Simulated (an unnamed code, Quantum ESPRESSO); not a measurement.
# Charging Ta(110), 4 layers, one monolayer of H on top sites, part 2 of 5

Aim: potential against charge for Ta(110), 4 layers, one monolayer of H on top sites facing a metal electrode, and the capacitance that follows.

Quantum ESPRESSO 7.5; plane-wave DFT, PBE, GBRV ultrasoft pseudopotentials; geometry by the unnamed code with PAW datasets.

So far. Step 2 (Relaxation with the unnamed code): The relaxation lowers the energy by 35 meV an atom. Held were the atoms numbered 1 and 2; the forces quoted are those on the free ones.

**3. SCF with pw.x: charge -0.0232 e**

ESM with bc3 puts vacuum below and a metal electrode at the cell's upper end, z = c/2, which holds the counter charge and sets the zero of potential. tot_charge counts missing electrons, so a negative value adds electrons. The energies and forces that the log prints for charged cells are not used here.

Level of this step: plane-wave DFT, PBE, GBRV ultrasoft pseudopotentials (Quantum ESPRESSO 7.5).

Input file q0.in:

```
&control
  prefix = 'q0'
  outdir = './out'
  pseudo_dir = './pseudo'
  calculation = 'scf'
  tprnfor = .true.
/
&system
  ibrav = 0
  nat = 5
  ntyp = 2
  ecutwfc = 40
  ecutrho = 200
  occupations = 'smearing'
  smearing = 'mv'
  degauss = 0.02
  assume_isolated = 'esm'
  esm_bc = 'bc3'
  tot_charge = -0.0232
/
&electrons
  conv_thr = 1e-08
  mixing_beta = 0.4
  electron_maxstep = 120
  mixing_mode = 'local-TF'
/
ATOMIC_SPECIES
  Ta  180.9479  ta_pbe_v1.uspp.F.UPF
  H   1.0080  h_pbe_v1.4.uspp.F.UPF
CELL_PARAMETERS angstrom
  2.34052344570000 -1.65500000000000 0.00000000000000
  2.34052344570000 1.65500000000000 0.00000000000000
  0.00000000000000 0.00000000000000 25.02157033720000
ATOMIC_POSITIONS crystal
  Ta  0.000000000000 0.000000000000 -0.098121822047
  Ta  0.500000000000 0.500000000000 -0.004581592047
  Ta  0.000000000000 0.000000000000 0.088165028457
  Ta  0.500000000000 0.500000000000 0.185523600113
  H   0.500000000000 0.500000000000 0.257584235726
K_POINTS automatic
  10 10 1 0 0 0
```

On the command line:

```
OMP_NUM_THREADS=1 mpirun -n 2 pw.x -nk 2 -in q0.in > q0.out
```

Log:

```text
Program PWSCF v.7.5 starts
[citation notice left out]

     Parallel version (MPI & OpenMP), running on       2 processor cores
     Number of MPI processes:                 2
     Threads/MPI process:                     1

     MPI processes distributed on     1 nodes
[...]
Current dimensions of program PWSCF are:
     Max number of different atomic species (ntypx) = 10
     Max number of k-points (npk) =  40000
     Max angular momentum in pseudopotentials (lmaxx) =  4
     Message from routine setup:
     using ibrav=0 with symmetry is DISCOURAGED, use correct ibrav instead

     K-points division:     npool     =       2
     Subspace diagonalization in iterative solution of the eigenvalue problem:
     a serial algorithm will be used

     G-vector sticks info
     --------------------
     sticks:   dense  smooth     PW     G-vecs:    dense   smooth      PW
     Sum         449     345    117                62397    44595    8361

     Using Slab Decomposition

     bravais-lattice index     =            0
     lattice parameter (alat)  =       5.4170  a.u.
     unit-cell volume          =    1308.1338 (a.u.)^3
     number of atoms/cell      =            5
     number of atomic types    =            2
     number of electrons       =        53.02
     number of Kohn-Sham states=           32
     kinetic-energy cutoff     =      40.0000  Ry
     charge density cutoff     =     200.0000  Ry
     scf convergence threshold =      1.0E-08
     mixing beta               =       0.4000
     number of iterations used =            8  local-TF  mixing
     Exchange-correlation=  SLA  PW   PBX  PBC
                           (   1   4   3   4   0   0   0)

     Effective Screening Medium Method
     =================================
     Boundary Conditions: Vacuum-Slab-Metal
     total charge in unit cell        =  -0.0232
     grid points for fit at edges     =        4

     celldm(1)=   5.416983  celldm(2)=   0.000000  celldm(3)=   0.000000
     celldm(4)=   0.000000  celldm(5)=   0.000000  celldm(6)=   0.000000

     crystal axes: (cart. coord. in units of alat)
               a(1) = (   0.816497  -0.577350   0.000000 )
               a(2) = (   0.816497   0.577350   0.000000 )
               a(3) = (   0.000000   0.000000   8.728828 )

     reciprocal axes: (cart. coord. in units 2 pi/alat)
               b(1) = (  0.612372 -0.866025  0.000000 )
               b(2) = (  0.612372  0.866025 -0.000000 )
               b(3) = ( -0.000000  0.000000  0.114563 )

     PseudoPot. # 1 for Ta read from file:
     ./pseudo/ta_pbe_v1.uspp.F.UPF
     Pseudo is Ultrasoft + core correction, Zval = 13.0
     Generated by new atomic code, or converted to UPF format
     Using radial grid of  921 points,  7 beta functions with:
                l(1) =   0
                l(2) =   0
                l(3) =   1
                l(4) =   1
                l(5) =   2
                l(6) =   2
                l(7) =   3
     Q(r) pseudized with  6 coefficients,  rinner =    1.300   1.300   1.300
                                                       1.300   1.300   1.300
                                                       1.300

     PseudoPot. # 2 for H  read from file:
     ./pseudo/h_pbe_v1.4.uspp.F.UPF
     Pseudo is Ultrasoft, Zval =  1.0
     Generated by new atomic code, or converted to UPF format
     Using radial grid of  615 points,  2 beta functions with:
                l(1) =   0
                l(2) =   0
     Q(r) pseudized with  8 coefficients,  rinner =    0.700

     atomic species   valence    mass     pseudopotential
     Ta               13.00   180.94790     Ta( 1.00)
     H                 1.00     1.00800     H ( 1.00)

      4 Sym. Ops. (no inversion) found

   Cartesian axes

     site n.     atom                  positions (alat units)
         1        Ta     tau(   1) = (   0.0000000   0.0000000  -0.8564885  )
         2        Ta     tau(   2) = (   0.8164966   0.0000000  -0.0399919  )
         3        Ta     tau(   3) = (   0.0000000   0.0000000   0.7695774  )
         4        Ta     tau(   4) = (   0.8164966   0.0000000   1.6194036  )
         5        H      tau(   5) = (   0.8164966   0.0000000   2.2484085  )

     number of k points=    31  Marzari-Vanderbilt smearing, width (Ry)=  0.0200
                       cart. coord. in units 2pi/alat
        k(    1) = (   0.0000000   0.0000000   0.0000000), wk =   0.0200000
        k(    2) = (   0.0612372   0.0866025   0.0000000), wk =   0.0800000
        k(    3) = (   0.1224745   0.1732051   0.0000000), wk =   0.0800000
        k(    4) = (   0.1837117   0.2598076   0.0000000), wk =   0.0800000
        k(    5) = (   0.2449490   0.3464102   0.0000000), wk =   0.0800000
        k(    6) = (  -0.3061862  -0.4330127   0.0000000), wk =   0.0400000
        k(    7) = (   0.1224745  -0.0000000   0.0000000), wk =   0.0400000
        k(    8) = (   0.1837117   0.0866025   0.0000000), wk =   0.0800000
        k(    9) = (   0.2449490   0.1732051   0.0000000), wk =   0.0800000
        k(   10) = (   0.3061862   0.2598076   0.0000000), wk =   0.0800000
[...]
k(   31) = (  -0.6123724   0.0000000   0.0000000), wk =   0.0200000

     Dense  grid:    62397 G-vectors     FFT dimensions: (  25,  25, 216)

     Smooth grid:    44595 G-vectors     FFT dimensions: (  24,  24, 192)

     Initial potential from superposition of free atoms

     starting charge      52.9955, renormalised to      53.0232

     negative rho (up, down):  3.757E-01 0.000E+00
     Starting wfcs are   53 randomized atomic wfcs

     Self-consistent Calculation

     iteration #  1     ecut=    40.00 Ry     beta= 0.40
     Davidson diagonalization with overlap
     ethr =  1.00E-02,  avg # of iterations =  1.2

     negative rho (up, down):  3.800E-01 0.000E+00

     total energy              =    -568.37616206 Ry
     estimated scf accuracy    <      12.73872896 Ry

     iteration #  2     ecut=    40.00 Ry     beta= 0.40
[...]
negative rho (up, down):  3.873E-01 0.000E+00

[...]
total energy              =    -568.37646496 Ry
     estimated scf accuracy    <       2.00734234 Ry

     iteration #  3     ecut=    40.00 Ry     beta= 0.40
[...]
c_bands:  1 eigenvalues not converged
     c_bands:  3 eigenvalues not converged
[...]
negative rho (up, down):  3.893E-01 0.000E+00

[...]
total energy              =    -568.49053964 Ry
     estimated scf accuracy    <       0.01455684 Ry

     iteration # 12     ecut=    40.00 Ry     beta= 0.40
[...]
c_bands:  1 eigenvalues not converged
     c_bands:  2 eigenvalues not converged
     c_bands:  2 eigenvalues not converged
     c_bands:  1 eigenvalues not converged
[...]
negative rho (up, down):  3.924E-01 0.000E+00

[...]
total energy              =    -568.49169028 Ry
     estimated scf accuracy    <       0.00394375 Ry

     iteration # 13     ecut=    40.00 Ry     beta= 0.40
[...]
c_bands:  2 eigenvalues not converged
     c_bands:  1 eigenvalues not converged
     c_bands:  2 eigenvalues not converged
     c_bands:  1 eigenvalues not converged
     c_bands:  1 eigenvalues not converged
[...]
negative rho (up, down):  3.900E-01 0.000E+00

[...]
total energy              =    -568.49196297 Ry
     estimated scf accuracy    <       0.00107519 Ry

     iteration # 14     ecut=    40.00 Ry     beta= 0.40
[...]
c_bands:  1 eigenvalues not converged
     c_bands:  2 eigenvalues not converged
     c_bands:  2 eigenvalues not converged
     c_bands:  2 eigenvalues not converged
     c_bands:  2 eigenvalues not converged
     c_bands:  2 eigenvalues not converged
     c_bands:  1 eigenvalues not converged
     c_bands:  3 eigenvalues not converged
     c_bands:  1 eigenvalues not converged
     c_bands:  1 eigenvalues not converged
     c_bands:  1 eigenvalues not converged
[...]
negative rho (up, down):  3.901E-01 0.000E+00

[...]
total energy              =    -568.49203839 Ry
     estimated scf accuracy    <       0.00193826 Ry

[...]
iteration # 23     ecut=    40.00 Ry     beta= 0.40
[...]
negative rho (up, down):  3.908E-01 0.000E+00

[...]
total energy              =    -568.49045023 Ry
     estimated scf accuracy    <       0.00000504 Ry

     iteration # 24     ecut=    40.00 Ry     beta= 0.40
[...]
negative rho (up, down):  3.908E-01 0.000E+00

[...]
total energy              =    -568.49040826 Ry
     estimated scf accuracy    <       0.00000058 Ry

     iteration # 25     ecut=    40.00 Ry     beta= 0.40
[...]
c_bands:  2 eigenvalues not converged
     c_bands:  1 eigenvalues not converged
[...]
negative rho (up, down):  3.908E-01 0.000E+00

[...]
total energy              =    -568.49042288 Ry
     estimated scf accuracy    <       0.00000029 Ry

     iteration # 26     ecut=    40.00 Ry     beta= 0.40
[...]
negative rho (up, down):  3.908E-01 0.000E+00

[...]
total energy              =    -568.49043713 Ry
     estimated scf accuracy    <       0.00000008 Ry

     iteration # 27     ecut=    40.00 Ry     beta= 0.40
[...]
negative rho (up, down):  3.908E-01 0.000E+00

[...]
total energy              =    -568.49044097 Ry
     estimated scf accuracy    <       0.00000003 Ry

     iteration # 28     ecut=    40.00 Ry     beta= 0.40
[...]
negative rho (up, down):  3.908E-01 0.000E+00

[...]
total energy              =    -568.49043456 Ry
     estimated scf accuracy    <       0.00000002 Ry

     iteration # 29     ecut=    40.00 Ry     beta= 0.40
[...]
negative rho (up, down):  3.908E-01 0.000E+00

[...]
total energy              =    -568.49043445 Ry
     estimated scf accuracy    <       0.00000002 Ry

     iteration # 30     ecut=    40.00 Ry     beta= 0.40
[...]
negative rho (up, down):  3.908E-01 0.000E+00

[...]
End of self-consistent calculation

          k = 0.0000 0.0000 0.0000 (  5657 PWs)   bands (ev):

   -71.1012 -71.0112 -70.7650 -70.6936 -37.8801 -37.6578 -37.3240 -37.2213
   -37.2032 -37.0007 -36.9779 -36.9594 -36.8928 -36.7579 -36.7138 -36.7059
   -11.0183  -9.9356  -8.6480  -7.9696  -6.7082  -4.9295  -4.4794  -3.8945
    -3.8445  -3.4901  -3.1655  -2.9971  -2.5843  -2.3393  -0.9741  -0.3322

          k = 0.0612 0.0866 0.0000 (  5639 PWs)   bands (ev):

   -71.0958 -71.0058 -70.7586 -70.6897 -37.8580 -37.6486 -37.3573 -37.2647
   -37.2231 -37.0445 -37.0260 -37.0083 -36.8723 -36.8138 -36.7511 -36.7324
   -10.7035  -9.6448  -8.3448  -7.6424  -6.5794  -4.8787  -4.4457  -3.9425
    -3.8539  -3.7252  -3.2580  -2.9632  -2.9040  -2.3208  -0.9294  -0.5189

          k = 0.1225 0.1732 0.0000 (  5627 PWs)   bands (ev):

   -71.0816 -70.9915 -70.7418 -70.6795 -37.8039 -37.6346 -37.4769 -37.4297
   -37.3089 -37.1641 -37.0868 -37.0665 -36.9846 -36.8835 -36.7986 -36.7446
    -9.8486  -8.9069  -7.6400  -6.8401  -6.2363  -4.8536  -4.4397  -4.1689
    -4.1344  -3.8623  -3.6873  -3.6386  -2.7861  -2.0480  -0.6452  -0.4626

          k = 0.1837 0.2598 0.0000 (  5595 PWs)   bands (ev):

   -71.0639 -70.9739 -70.7203 -70.6675 -37.7765 -37.7217 -37.6736 -37.5616
   -37.4646 -37.3047 -37.1290 -37.1156 -37.0752 -36.9410 -36.7982 -36.7520
    -8.7152  -8.1190  -7.1621  -6.3190  -5.8293  -4.8354  -4.5837  -4.3907
    -4.2152  -4.0332  -3.8799  -3.8003  -3.0111  -1.2235  -0.3768  -0.0430

          k = 0.2449 0.3464 0.0000 (  5583 PWs)   bands (ev):

   -71.0496 -70.9596 -70.7020 -70.6586 -37.9082 -37.8773 -37.7824 -37.6835
   -37.4920 -37.3527 -37.1805 -37.1510 -37.0683 -36.9962 -36.7910 -36.7578
    -7.7554  -7.7047  -7.1279  -6.4671  -5.5827  -4.9330  -4.8580  -4.7646
    -4.5140  -3.7351  -3.4351  -2.7710  -2.5967  -0.5614  -0.1906   0.1467

          k =-0.3062-0.4330 0.0000 (  5582 PWs)   bands (ev):

   -71.0442 -70.9541 -70.6947 -70.6556 -37.9757 -37.9490 -37.8154 -37.7571
   -37.4750 -37.3444 -37.1850 -37.1796 -37.0585 -37.0254 -36.7875 -36.7607
    -7.6077  -7.5278  -6.9211  -6.7267  -5.4814  -4.9890  -4.9507  -4.9089
    -4.6776  -3.5711  -3.1250  -2.1955  -2.0962  -0.3698   0.0221   0.1484

[...]
the Fermi energy is    -3.5202 ev

!    total energy              =    -568.49045312 Ry
     estimated scf accuracy    <          1.5E-09 Ry
     smearing contrib. (-TS)   =       0.00229398 Ry
     internal energy E=F+TS    =    -568.49274711 Ry

     The total energy is F=E-TS. E is the sum of the following terms:
     one-electron contribution =  -47106.53746942 Ry
     hartree contribution      =   23536.81636942 Ry
     xc contribution           =    -169.42773878 Ry
     ewald contribution        =   23170.65609167 Ry

     convergence has been achieved in  30 iterations

     negative rho (up, down):  3.908E-01 0.000E+00

     Forces acting on atoms (cartesian axes, Ry/au):

     atom    1 type  1   force =     0.00000000    0.00000000    0.01460002
     atom    2 type  1   force =     0.00000000    0.00000000   -0.01372206
     atom    3 type  1   force =     0.00000000    0.00000000   -0.00067831
     atom    4 type  1   force =     0.00000000    0.00000000   -0.00083550
     atom    5 type  2   force =     0.00000000    0.00000000    0.00083847

     Total force =     0.020083     Total SCF correction =     0.000238

[...]
=------------------------------------------------------------------------------=
   JOB DONE.
=------------------------------------------------------------------------------=
[...]
```

Read from the output:

```
Fermi energy                                                   : -3.520 eV
vacuum line at the lower end of the cell, over the Fermi level : 4.850 eV
slope of the potential above                                   : -0.5426 eV/Å
vacuum line at the upper end of the cell, over the Fermi level : 3.519 eV
```

The potential energy, planar mean oscillates, so the rows of the table below give means over windows of 2.44 Å about each position, cut where the curve ends. Its maxima inside the range that stand out by 2 % of the span (Å: eV): -1.3: -1.27, 1.0: -1.38, 3.5: -0.775, 7.5: 6.01. Its minima: -2.7: -7.93, -0.1: -7.70, 2.3: -7.73, 4.9: -8.09.

Electrostatic potential energy of an electron; zero at the Fermi level. The potential energy, planar mean by z; means over each step:

z (Å), potential energy, planar mean (eV) and a bar from the least value:
```
   -11.29       4.85 ############################
    -8.85       4.85 ############################
    -6.41       4.83 ############################
    -3.97       0.61 ################
    -1.53      -5.49 
     0.91      -5.49 
     3.35      -5.17 #
     5.79      -1.13 ############
     8.23       5.70 ##############################
    10.67       4.52 ###########################
```

The run needed 30 iterations to bring the estimated error under 1e-08 Ry.

Inside the slab this potential holds the local part of the pseudopotentials, which can be repulsive at the nuclei; only its value in the vacuum has a meaning of its own.

Gauss's law asks for a slope of 180.95 q/A = -0.542 eV/Å in the gap; the run gives -0.543.

**4. Self-consistent run: charge -0.0116 e**

The charge is stepped; where the run before has converged, its density is the start.

q1.in is the input of step 3 with these lines changed:

```diff
@@ -1,3 +1,3 @@
 &control
-  prefix = 'q0'
+  prefix = 'q1'
   outdir = './out'
@@ -18,3 +18,3 @@
   esm_bc = 'bc3'
-  tot_charge = -0.0232
+  tot_charge = -0.0116
 /
@@ -25,2 +25,3 @@
   mixing_mode = 'local-TF'
+  startingpot = 'file'
 /
```

On the command line:

```
cp -r out/q0.save out/q1.save
OMP_NUM_THREADS=1 mpirun -n 2 pw.x -nk 2 -in q1.in > q1.out
```

Log:

```text
[banner, memory and clock lines left out]
Program PWSCF v.7.5 starts
[...]
Message from routine setup:
[...]
number of electrons       =        53.01
     number of Kohn-Sham states=           32
     kinetic-energy cutoff     =      40.0000  Ry
     charge density cutoff     =     200.0000  Ry
[...]
number of k points=    31  Marzari-Vanderbilt smearing, width (Ry)=  0.0200
[...]
Dense  grid:    62397 G-vectors     FFT dimensions: (  25,  25, 216)
[...]
The initial density is read from file :
[...]
negative rho (up, down):  3.907E-01 0.000E+00
     Starting wfcs are   53 randomized atomic wfcs
[...]
negative rho (up, down):  3.912E-01 0.000E+00
[...]
estimated scf accuracy    <       2.32661534 Ry
[...]
negative rho (up, down):  3.913E-01 0.000E+00
[...]
estimated scf accuracy    <       0.12480076 Ry
[...]
negative rho (up, down):  3.911E-01 0.000E+00
[...]
estimated scf accuracy    <       0.00706886 Ry
[...]
negative rho (up, down):  3.909E-01 0.000E+00
[...]
estimated scf accuracy    <       0.03629679 Ry
[...]
negative rho (up, down):  3.906E-01 0.000E+00
[...]
estimated scf accuracy    <       0.00815611 Ry
[...]
negative rho (up, down):  3.902E-01 0.000E+00
[...]
estimated scf accuracy    <       0.00162686 Ry
[...]
negative rho (up, down):  3.903E-01 0.000E+00
[...]
estimated scf accuracy    <       0.00083021 Ry
[...]
negative rho (up, down):  3.903E-01 0.000E+00
[...]
estimated scf accuracy    <       0.00010440 Ry
[...]
negative rho (up, down):  3.903E-01 0.000E+00
[...]
estimated scf accuracy    <       0.00003950 Ry
[...]
negative rho (up, down):  3.904E-01 0.000E+00
[...]
estimated scf accuracy    <       0.00004049 Ry
[...]
negative rho (up, down):  3.905E-01 0.000E+00
[...]
estimated scf accuracy    <       0.00068712 Ry
[...]
negative rho (up, down):  3.905E-01 0.000E+00
[...]
estimated scf accuracy    <       0.00045969 Ry
[...]
negative rho (up, down):  3.905E-01 0.000E+00
[...]
estimated scf accuracy    <       0.00018266 Ry
[...]
negative rho (up, down):  3.906E-01 0.000E+00
[...]
estimated scf accuracy    <       0.00002663 Ry
[...]
negative rho (up, down):  3.907E-01 0.000E+00
[...]
estimated scf accuracy    <       0.00001226 Ry
[...]
negative rho (up, down):  3.907E-01 0.000E+00
[...]
estimated scf accuracy    <       0.00001294 Ry
[...]
negative rho (up, down):  3.908E-01 0.000E+00
[...]
estimated scf accuracy    <       0.00001624 Ry
[...]
negative rho (up, down):  3.908E-01 0.000E+00
[...]
estimated scf accuracy    <       0.00000636 Ry
[...]
negative rho (up, down):  3.908E-01 0.000E+00
[...]
estimated scf accuracy    <       0.00000309 Ry
[...]
negative rho (up, down):  3.908E-01 0.000E+00
[...]
estimated scf accuracy    <       0.00000063 Ry
[...]
negative rho (up, down):  3.908E-01 0.000E+00
[...]
estimated scf accuracy    <       0.00000022 Ry
[...]
negative rho (up, down):  3.908E-01 0.000E+00
[...]
estimated scf accuracy    <       0.00000028 Ry
[...]
negative rho (up, down):  3.908E-01 0.000E+00
[...]
estimated scf accuracy    <       0.00000016 Ry
[...]
negative rho (up, down):  3.908E-01 0.000E+00
[...]
estimated scf accuracy    <       0.00000003 Ry
[...]
negative rho (up, down):  3.908E-01 0.000E+00
[...]
estimated scf accuracy    <       0.00000002 Ry
[...]
negative rho (up, down):  3.908E-01 0.000E+00
[...]
the Fermi energy is    -5.0692 ev
!    total energy              =    -568.48678964 Ry
     estimated scf accuracy    <          7.8E-09 Ry
     smearing contrib. (-TS)   =       0.00229263 Ry
     internal energy E=F+TS    =    -568.48908226 Ry
[...]
one-electron contribution =  -47100.51531580 Ry
     hartree contribution      =   23530.79143948 Ry
     xc contribution           =    -169.42129761 Ry
     ewald contribution        =   23170.65609167 Ry
     convergence has been achieved in  26 iterations
     negative rho (up, down):  3.908E-01 0.000E+00
[...]
Total force =     0.020190     Total SCF correction =     0.000522
[...]
```

Read from the output:

- Fermi energy: -5.069 eV
- vacuum line at the lower end of the cell, over the Fermi level: 4.851 eV
- slope of the potential above: -0.2713 eV/Å
- vacuum line at the upper end of the cell, over the Fermi level: 5.069 eV

The electrode's potential over the Fermi level goes from 3.519 to 5.069 eV, the far face's from 4.850 to 4.851 eV.

[end of part 2 of 5]

[Logs are printed without paths, hosts, clocks, repeated set-up lines and the standing remarks that a program may print on its own settings, such as how far it seeks lower states.]

[Hosts, paths, dates, database ids (printed as entryN), source tags and the programs' standing remarks are cut or masked in the printed files.]

[Maps of the electrostatic potential energy from the unnamed code leave out the sawtooth potential of an applied field or a dipole correction, so their vacuum need not be flat; planar profiles and work functions include it.]
